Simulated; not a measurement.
# Calculated records

```xyz
9
Lattice="7.600 0.000 0.000 0.000 2.687 0.000 0.000 0.000 22.374" Properties=species:S:1:pos:R:3 subject="Simulated STM of Rh(110)-(1x2) missing row" method="plane-wave DFT, PBE, built-in PAW; Tersoff-Hamann images (and 1 further level or step)" program="unnamed code" settings_of_one_run="cutoff 420 eV, 8×22×1 k-mesh, Fermi-Dirac occupations, smearing width 0.05 eV, surface Rh(110)-(1x2) missing row, biases (-0.05, -0.4, -1.2, 0.05, 0.4, 1.2) V, heights (3.5) Å" cost="4 runs, 6.6 min in all on 4 threads of Arm Neoverse V1, shared host (the runs of this entry)" notes="The program’s warnings: published levels not confirmed and xc potential rough in thin density. Windows of 0.1 eV or less hold few states of the mesh, so their images are sensitive to sampling. The in-plane cell was held at the value typed in, not relaxed. Spin-orbit coupling is left out, which matters for the bands of elements this heavy." work_function="4.80 eV" filled_states_sample_bias_minus_0p05_v_setpoint_the_mean_density_at_3p5_a="corrugation 1.6 Å, highest over Rh" filled_states_sample_bias_minus_0p4_v_setpoint_the_mean_density_at_3p5_a="corrugation 1.2 Å, highest over Rh" filled_states_sample_bias_minus_1p2_v_setpoint_the_mean_density_at_3p5_a="corrugation 1.2 Å, highest over Rh" empty_states_sample_bias_plus_0p05_v_setpoint_the_mean_density_at_3p5_a="corrugation 1.5 Å, highest over Rh" empty_states_sample_bias_plus_0p4_v_setpoint_the_mean_density_at_3p5_a="corrugation 1.5 Å, highest over Rh" empty_states_sample_bias_plus_1p2_v_setpoint_the_mean_density_at_3p5_a="corrugation 1.5 Å, highest over Rh"
Rh    0.000    0.000    8.500
Rh    3.800    0.000    8.500
Rh    1.900    1.344    9.844
Rh    5.700    1.344    9.844
Rh    0.000    0.000   11.144
Rh    3.800    0.000   11.200
Rh    1.918    1.344   12.537
Rh    5.682    1.344   12.537
Rh    0.000    0.000   13.738
```

[Logs are printed without paths, hosts, clocks, repeated set-up lines and the standing remarks that a program may print on its own settings, such as how far it seeks lower states.]

[Hosts, paths, dates, database ids (printed as entryN), source tags and the programs' standing remarks are cut or masked in the printed files.]
